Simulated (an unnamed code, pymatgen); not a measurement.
## LuBeSi₂: calculated diffraction lines

Space group Cmcm (no. 63), a = 3.7771 Å, b = 15.8109 Å, c = 4.0164 Å.

| site | atom | x | y | z |
| --- | --- | --- | --- | --- |
| 4c | Lu | 0 | 0.8963 | 3/4 |
| 4c | Si | 0 | 0.7477 | 1/4 |
| 4c | Si | 0 | 0.5372 | 3/4 |
| 4c | Be | 1/2 | 0.8259 | 1/4 |

The structure is made up (other elements in a known structure type) and was relaxed with DFT (PBEsol) in that symmetry; it need not be stable.

Q: Which lines appear with neutrons of λ = 2.52 Å between 10° and 120°, and how strong are they (lines of intensity 1 or more; no thermal factor)?

```csv
2θ (°),d (Å),I,hkl
18.342,7.9054,13.7,020
37.177,3.9527,1.8,040
40.116,3.6738,2.5,110
48.461,3.0701,2.0,130
53.134,2.8173,23.1,041
55.395,2.7108,50.9,111
62.206,2.4391,100.0,131
62.619,2.4246,67.0,150
69.762,2.2033,32.9,061
74.747,2.0757,23.5,151
77.720,2.0082,65.7,002
80.684,1.9464,2.1,022
83.698,1.8886,60.7,200
86.620,1.8369,2.0,220
90.558,1.7733,50.9,081
91.293,1.7621,1.6,112
92.394,1.7458,31.7,171
97.134,1.6806,1.6,132
104.560,1.5929,45.1,190
106.875,1.5687,21.5,241
109.112,1.5466,80.3,152
116.629,1.4807,17.3,191
117.839,1.4712,9.7,0 10 1
```

The strongest lines are 131 at 62.21°, 152 at 109.11° and 150 at 62.62°. These are simulated lines (pymatgen; kinematic powder neutron diffraction, constant wavelength, bound coherent scattering lengths of natural elements, Lorentz factor 1/(sin² θ cos θ), nuclear scattering alone).

Intensity goes as |F|² × multiplicity × Lorentz factor, with F = Σ b exp(−B s²) × Σ exp 2πi(hx + ky + lz) over the elements, s = sin θ/λ (b in fm):

| hkl | s (Å⁻¹) | Lu: b·T × phase sum | Si: b·T × phase sum | Be: b·T × phase sum | abs F | m | L | I |
| --- | --- | --- | --- | --- | --- | --- | --- | --- |
| 131 | 0.205 | 7.21 × (-3.71) | 4.15 × (-6.58) | 7.79 × (0.56) | 49.7 | 8 | 4.4 | 100.0 |
| 130 | 0.163 | 7.21 × (-1.50) | 4.15 × (-2.89) | 7.79 × (3.96) | 8.1 | 4 | 6.5 | 2.0 |
| 022 | 0.257 | 7.21 × (-1.06) | 4.15 × (0.43) | 7.79 × (2.32) | 12.2 | 4 | 3.1 | 2.2 |

For 131, |F| is 53 % of what all atoms in phase would give; for 130 it is 9 %.

Measured cost of the runs behind these results (LuBeSi2), all on 4 threads of Intel Xeon Platinum 8581C at 2.30GHz (Emerald Rapids), shared host:

| program | run | level | atoms | k-mesh | cutoff | wall time |
| --- | --- | --- | --- | --- | --- | --- |
| pymatgen | neutron powder pattern | – | – | – | – | 0.92 s |
| unnamed code | cell relaxation | PBEsol | 8 | 7×7×7 | 420 eV | 23 s |

[Logs are printed without paths, hosts, clocks, repeated set-up lines and the standing remarks that a program may print on its own settings, such as how far it seeks lower states.]

[A formula made up here can match a known compound.]
